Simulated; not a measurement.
# I(V) of V(100) / 5.5 Å vacuum / W(100), part 2 of 2

Aim: the current through V(100) / 5.5 Å vacuum / W(100) against voltage, with the density solved under bias.

unnamed code; plane-wave DFT, PBE, PAW files; density and current solved under bias between two reservoirs (Landauer), atoms on ideal sites; PAW set soft_1 (the session's first sound run).

So far. Step 2 (Under bias): The biased cycles converged, and the potential of a lead differs from one period to the next by at most 43 meV, within some hundredths of an eV as wanted.

## (4) The same junction, with changed settings: output.current_voltage.fermi_cutoff = 8

A repeat with a changed input, to see how far the result depends on it.

l

This step: plane-wave DFT, PBE, PAW files; density and current solved under bias between two reservoirs (Landauer), atoms on ideal sites; changed: output.current_voltage.fermi_cutoff = 8; PAW set soft_1.

input.yaml reads:

```yaml
crystal:
  lattice:
    - [3.026, 0.0, 0.0]
    - [0.0, 3.026, 0.0]
    - [0.0, 0.0, 64.696647607]
  atoms:
    - { symbol: V, position: [0.0, 0.0, 0.10819726] }
    - { symbol: V, position: [0.5, 0.5, 0.1315833249] }
    - { symbol: V, position: [0.0, 0.0, 0.1549693898] }
    - { symbol: V, position: [0.5, 0.5, 0.1783554547] }
    - { symbol: V, position: [0.0, 0.0, 0.2017415196] }
    - { symbol: V, position: [0.5, 0.5, 0.2251275845] }
    - { symbol: V, position: [0.0, 0.0, 0.2485136494] }
    - { symbol: V, position: [0.5, 0.5, 0.2718997143] }
    - { symbol: V, position: [0.0, 0.0, 0.2952857792] }
    - { symbol: V, position: [0.5, 0.5, 0.3186718441] }
    - { symbol: V, position: [0.0, 0.0, 0.342057909] }
    - { symbol: V, position: [0.5, 0.5, 0.3654439739] }
    - { symbol: V, position: [0.0, 0.0, 0.3888300388] }
    - { symbol: V, position: [0.5, 0.5, 0.4122161037] }
    - { symbol: V, position: [0.0, 0.0, 0.4356021686] }
    - { symbol: V, position: [0.5, 0.5, 0.4589882335] }
    - { symbol: W, position: [0.5, 0.5, 0.5440003664] }
    - { symbol: W, position: [0.0, 0.0, 0.5707543951] }
    - { symbol: W, position: [0.5, 0.5, 0.5975084238] }
    - { symbol: W, position: [0.0, 0.0, 0.6242624526] }
    - { symbol: W, position: [0.5, 0.5, 0.6510164813] }
    - { symbol: W, position: [0.0, 0.0, 0.6777705101] }
    - { symbol: W, position: [0.5, 0.5, 0.7045245388] }
    - { symbol: W, position: [0.0, 0.0, 0.7312785676] }
    - { symbol: W, position: [0.5, 0.5, 0.7580325963] }
    - { symbol: W, position: [0.0, 0.0, 0.7847866251] }
    - { symbol: W, position: [0.5, 0.5, 0.8115406538] }
    - { symbol: W, position: [0.0, 0.0, 0.8382946825] }
    - { symbol: W, position: [0.5, 0.5, 0.8650487113] }
    - { symbol: W, position: [0.0, 0.0, 0.89180274] }
kpoints:
  mp_grid: { grid: [6, 6, 1] }
hamiltonian:
  xc: pbe
  pseudopotentials: { kind: paw, paw: { folder: soft_1 } }
scf:
  occupations: { method: fermi_dirac, width: 0.1 }
  max_iter: 80
output:
  current_voltage:
    leads: [[7, 9], [22, 24]]
    bias: [0.5, -0.5, 1.0, -1.0]
    kmesh: [14, 14]
    de: 0.036
    electrode_ends: [15, 16]
    fermi_cutoff: 8
  write_potential: true
  write_density: true
  volumetric_format: npy
```

Command:

```sh
> dft run input.yaml --threads 4 --pin off --max-ram 15360MiB --backend cpu --events-out ev --progress --plain --runs-dir out
```

Numbers of over 12 decimals in the logs are rounded to 6 here.

The log of the run:

```text
[...]
Crystal: 30 atoms, lattice volume = 592.406 Å³
Basis set: ecut = 420 eV, 11409 PW (Γ)
Bands: 243, of which v1, the nominal top of the filled ones, is band 202 counted from 1 (201 counted from 0)
Symmetry: 8 space group operations
[...]
k-points: 10 of 36
[...]
SCF iter   1: F=—  HF=-192025.731177 eV  |F-HF|=—  |Δ(HF+E_count)|=         —  Δρ=9.70e-2  dr2=9.98e3  ethr=3.10e-3  ⟨swp⟩=9.4  Hψ=11357  notcnv=0
[...]
SCF iter  18: F=-191991.998743 eV  HF=-191991.998743 eV  |F-HF|=3.56e-8  |Δ(HF+E_count)|=   3.28e-8  Δρ=1.31e-6  dr2=5.44e-8  ethr=2.48e-11  ⟨swp⟩=18.3  Hψ=13477  notcnv=0
SCF 1 converged in 18 iterations: F = -191991.998743 eV  dr2 = 5.44e-8
[...]
bias +0 V, iteration  1: dr2 2.02e-1 eV, mean Fermi level 13.4382 eV
bias +0 V, iteration  2: dr2 3.55e-3 eV, mean Fermi level 13.4408 eV
bias +0 V, iteration  3: dr2 1.09e-3 eV, mean Fermi level 13.4399 eV
bias +0 V, iteration  4: dr2 7.56e-5 eV, mean Fermi level 13.4404 eV
bias +0 V, iteration  5: dr2 1.45e-5 eV, mean Fermi level 13.4404 eV
bias +0 V, iteration  6: dr2 3.06e-6 eV, mean Fermi level 13.4405 eV
bias +0 V, iteration  7: dr2 7.74e-8 eV, mean Fermi level 13.4405 eV
bias +0.5 V, iteration  1: dr2 1.04e3 eV, mean Fermi level 13.3530 eV
bias +0.5 V, iteration  2: dr2 6.63e1 eV, mean Fermi level 13.4137 eV
bias +0.5 V, iteration  3: dr2 7.89e0 eV, mean Fermi level 13.4354 eV
bias +0.5 V, iteration  4: dr2 6.27e-2 eV, mean Fermi level 13.4419 eV
bias +0.5 V, iteration  5: dr2 6.63e-4 eV, mean Fermi level 13.4428 eV
bias +0.5 V, iteration  6: dr2 1.50e-4 eV, mean Fermi level 13.4430 eV
bias +0.5 V, iteration  7: dr2 1.05e-4 eV, mean Fermi level 13.4432 eV
bias +0.5 V, iteration  8: dr2 4.15e-6 eV, mean Fermi level 13.4433 eV
bias +0.5 V, iteration  9: dr2 1.27e-6 eV, mean Fermi level 13.4433 eV
bias +0.5 V, iteration 10: dr2 4.17e-7 eV, mean Fermi level 13.4434 eV
bias +0.5 V, iteration 11: dr2 4.54e-8 eV, mean Fermi level 13.4434 eV
bias -0.5 V, iteration  1: dr2 5.69e-1 eV, mean Fermi level 13.4406 eV
bias -0.5 V, iteration  2: dr2 5.75e-2 eV, mean Fermi level 13.4414 eV
bias -0.5 V, iteration  3: dr2 1.16e-2 eV, mean Fermi level 13.4408 eV
bias -0.5 V, iteration  4: dr2 1.34e-3 eV, mean Fermi level 13.4408 eV
bias -0.5 V, iteration  5: dr2 1.67e-4 eV, mean Fermi level 13.4409 eV
bias -0.5 V, iteration  6: dr2 1.39e-6 eV, mean Fermi level 13.4410 eV
bias -0.5 V, iteration  7: dr2 1.56e-6 eV, mean Fermi level 13.4411 eV
bias -0.5 V, iteration  8: dr2 3.70e-7 eV, mean Fermi level 13.4411 eV
bias -0.5 V, iteration  9: dr2 3.76e-8 eV, mean Fermi level 13.4411 eV
bias +1 V, iteration  1: dr2 1.95e0 eV, mean Fermi level 13.4461 eV
bias +1 V, iteration  2: dr2 3.55e-1 eV, mean Fermi level 13.4491 eV
bias +1 V, iteration  3: dr2 1.04e-2 eV, mean Fermi level 13.4488 eV
bias +1 V, iteration  4: dr2 1.01e-3 eV, mean Fermi level 13.4494 eV
bias +1 V, iteration  5: dr2 4.26e-3 eV, mean Fermi level 13.4489 eV
bias +1 V, iteration  6: dr2 1.29e-4 eV, mean Fermi level 13.4493 eV
bias +1 V, iteration  7: dr2 5.69e-6 eV, mean Fermi level 13.4494 eV
bias +1 V, iteration  8: dr2 1.11e-6 eV, mean Fermi level 13.4494 eV
bias +1 V, iteration  9: dr2 9.63e-8 eV, mean Fermi level 13.4495 eV
bias -1 V, iteration  1: dr2 6.33e0 eV, mean Fermi level 13.4423 eV
bias -1 V, iteration  2: dr2 3.46e-1 eV, mean Fermi level 13.4489 eV
bias -1 V, iteration  3: dr2 1.65e-2 eV, mean Fermi level 13.4474 eV
bias -1 V, iteration  4: dr2 1.52e-3 eV, mean Fermi level 13.4469 eV
bias -1 V, iteration  5: dr2 5.26e-4 eV, mean Fermi level 13.4474 eV
bias -1 V, iteration  6: dr2 9.96e-5 eV, mean Fermi level 13.4477 eV
bias -1 V, iteration  7: dr2 2.92e-5 eV, mean Fermi level 13.4478 eV
bias -1 V, iteration  8: dr2 8.63e-6 eV, mean Fermi level 13.4479 eV
bias -1 V, iteration  9: dr2 5.22e-7 eV, mean Fermi level 13.4480 eV
bias -1 V, iteration 10: dr2 2.08e-7 eV, mean Fermi level 13.4480 eV
bias -1 V, iteration 11: dr2 2.90e-8 eV, mean Fermi level 13.4480 eV
transmission: 119 of 1188 steps passed
transmission: 240 of 1188 steps passed
[...]
transmission: 1224 of 1224 steps passed
[...]
SCF converged after 18 iterations
Free energy (F): -191991.998743 eV
[...]
Internal energy: -191990.727124 eV  (E = F + TS)
E sigma→0 (E₀):  -191991.362934 eV
Entropy (-TS):   -1.271619 eV (-42.387 meV/atom)
Fermi energy:    13.434345 eV
[...]
--- Band table (eV; the first three rows and the last of 10) ---
  k-point 0: bands = [... 198 lower, 13.8125, 13.8264, 13.8264, 13.8370, 13.8501, 13.8501, 13.8757, 13.8762, ... 37 higher]
  k-point 1: bands = [... 198 lower, 13.5744, 13.5829, 13.6056, 13.6358, 13.7089, 13.7492, 13.7785, 13.8081, ... 37 higher]
  k-point 2: bands = [... 198 lower, 13.3560, 13.3910, 13.4058, 13.4250, 13.4286, 13.4860, 13.5139, 13.5183, ... 37 higher]
  k-point 9: bands = [... 198 lower, 14.0183, 14.0183, 14.2241, 14.2241, 14.6646, 14.6646, 14.6883, 14.6883, ... 37 higher]
--- Current–voltage curve ---
[...]
electrodes : end at 29.69 and 35.20 Å
  density    : 447 bands, filled at a thermal energy of 1.000e-1 eV; current at 300 K
[...]
-0.5    -2.5718e-6          -1.3911e-6           -2.5858e-6       1.7115e-8     -0.488          -5.64e-3           42.5   9
[...]
-1    -7.1447e-6          -3.9533e-6           -7.1474e-6       5.8270e-8     -0.970          -7.91e-3           42.9   11
  At 0 V the conductance is 6.1243e-6 S, 6.6883e13 S/m².
```

Elapsed: 17 min, on 4 threads of Intel Xeon Platinum 8375C at 2.90GHz (Ice Lake), shared host; peak memory 6.2 GiB.

Numbers from this step:

```yaml
conductance_at_0_v_per_cell: 0.07904 G₀
current_at_minus_0p5_v: -2.57e-6 A
current_at_1_v: 6.23e-6 A
current_at_minus_1_v: -7.14e-6 A
i_v_at_the_lowest_positive_bias_per_cell: 0.08267 G₀
```

Cell area 9.157 Å². Current through one cell, I against bias:

| bias (V) | current through one cell, I (μA) |
| --- | --- |
| -1.000 | -7.14 |
| -0.500 | -2.57 |
| 0.000 | 0 |
| 0.500 | 3.20 |
| 1.000 | 6.23 |

Curves for up to five of the biases; the window between the two Fermi levels is ±V/2. The transmission per spin, zone mean by energy, zero at the mean Fermi level; read off at these points:

| energy (eV) | 0 V | 0.5 V | -0.5 V | 1 V | -1 V |
| --- | --- | --- | --- | --- | --- |
| -0.720 | - | - | - | 0.00253 | 0.0468 |
| -0.648 | - | - | - | 0.00406 | 0.0373 |
| -0.612 | - | - | - | 0.00512 | 0.0572 |
| -0.540 | - | - | - | 0.0113 | 0.0789 |
| -0.504 | - | - | - | 0.0184 | 0.0777 |
| -0.432 | - | 0.00974 | 0.0279 | 0.0127 | 0.0471 |
| -0.360 | - | 0.0175 | 0.0418 | 0.0250 | 0.0597 |
| -0.324 | - | 0.0227 | 0.0193 | 0.0341 | 0.0611 |
| -0.252 | - | 0.0492 | 0.0339 | 0.0564 | 0.0640 |
| -0.216 | 0.0309 | 0.0582 | 0.0496 | 0.0679 | 0.0624 |
| -0.144 | 0.0393 | 0.0546 | 0.0436 | 0.0871 | 0.0396 |
| -0.072 | 0.0590 | 0.0471 | 0.0699 | 0.123 | 0.0567 |
| -0.036 | 0.0954 | 0.0457 | 0.0710 | 0.0924 | 0.0829 |
| 0.000 | 0.0773 | 0.0654 | 0.0767 | 0.0745 | 0.108 |
| 0.036 | 0.0832 | 0.0858 | 0.101 | 0.102 | 0.0945 |
| 0.072 | 0.0939 | 0.119 | 0.0707 | 0.0976 | 0.103 |
| 0.144 | 0.122 | 0.128 | 0.0585 | 0.0830 | 0.117 |
| 0.216 | 0.139 | 0.128 | 0.0783 | 0.0754 | 0.125 |
| 0.252 | - | 0.127 | 0.106 | 0.0716 | 0.123 |
| 0.324 | - | 0.122 | 0.133 | 0.109 | 0.124 |
| 0.360 | - | 0.128 | 0.139 | 0.144 | 0.134 |
| 0.432 | - | 0.145 | 0.145 | 0.147 | 0.142 |
| 0.504 | - | - | - | 0.124 | 0.128 |
| 0.540 | - | - | - | 0.120 | 0.127 |
| 0.612 | - | - | - | 0.114 | 0.0936 |
| 0.648 | - | - | - | 0.0901 | 0.133 |
| 0.720 | - | - | - | 0.0611 | 0.158 |

Open channels of the leads at 0 V, zone mean against energy, zero at the Fermi level:

| energy (eV) | channels left | channels right |
| --- | --- | --- |
| -0.216 | 2.93 | 1.21 |
| -0.180 | 2.81 | 1.29 |
| -0.144 | 2.81 | 1.29 |
| -0.108 | 2.73 | 1.28 |
| -0.072 | 2.65 | 1.21 |
| -0.036 | 2.55 | 1.17 |
| 0.000 | 2.42 | 1.31 |
| 0.036 | 2.34 | 1.41 |
| 0.072 | 2.30 | 1.43 |
| 0.108 | 2.28 | 1.41 |
| 0.144 | 2.12 | 1.42 |
| 0.180 | 2.08 | 1.34 |
| 0.216 | 1.91 | 1.30 |

Table of Hartree potential energy less that at 0 V, planar mean by z:

| z (Å) | 0.5 V (eV) | -0.5 V (eV) | 1 V (eV) | -1 V (eV) |
| --- | --- | --- | --- | --- |
| 0 | 0.00774 | -0.00396 | 0.0190 | 0.0024 |
| 5 | 0.248 | -0.245 | 0.499 | -0.483 |
| 10 | 0.253 | -0.249 | 0.509 | -0.493 |
| 15 | 0.251 | -0.249 | 0.507 | -0.490 |
| 20 | 0.242 | -0.248 | 0.495 | -0.487 |
| 25 | 0.239 | -0.248 | 0.485 | -0.491 |
| 30 | 0.221 | -0.187 | 0.432 | -0.416 |
| 35 | -0.233 | 0.189 | -0.463 | 0.388 |
| 40 | -0.226 | 0.239 | -0.454 | 0.481 |
| 45 | -0.225 | 0.244 | -0.456 | 0.489 |
| 50 | -0.242 | 0.247 | -0.481 | 0.499 |
| 55 | -0.247 | 0.251 | -0.491 | 0.507 |
| 60 | -0.225 | 0.229 | -0.448 | 0.466 |

The conductance at 0 V is unchanged within 0.05 %.

## (5) Results

```yaml
conductance_at_0_v: 6.7e13 S/m²
current_density_at_minus_1_v: -7.82e13 A/m²
current_density_at_minus_0p5_v: -2.80e13 A/m²
current_density_at_0p5_v: 3.50e13 A/m²
current_density_at_1_v: 6.78e13 A/m²
voltage_drop_at_1_v: 0.947 V
```

The junction passes 6.8e13 A/m² at 1 V and has a conductance of 6.7e13 S/m² at 0 V. With 0.079 G0 per surface cell the junction lies between tunnelling and contact. 94.7 % of the bias falls between the cuts in the two leads at 1 V, the rest at the reservoirs. From 0.5 to 1 V in size, I/V changes by a factor of 0.97 on the positive branch (near linear) and 1.4 on the negative one (superlinear). On every other k-point the current differs by up to 46 % (at -0.5 V), so the mesh isn't converged. Spin-orbit coupling is left out, which matters for W. W(100) is compressed by 4.4 % in plane to fit V(100), at its own atomic volume.

[Logs are printed without paths, hosts, clocks, repeated set-up lines and the standing remarks that a program may print on its own settings, such as how far it seeks lower states.]

[Hosts, paths, dates, database ids (printed as entryN), source tags and the programs' standing remarks are cut or masked in the printed files.]
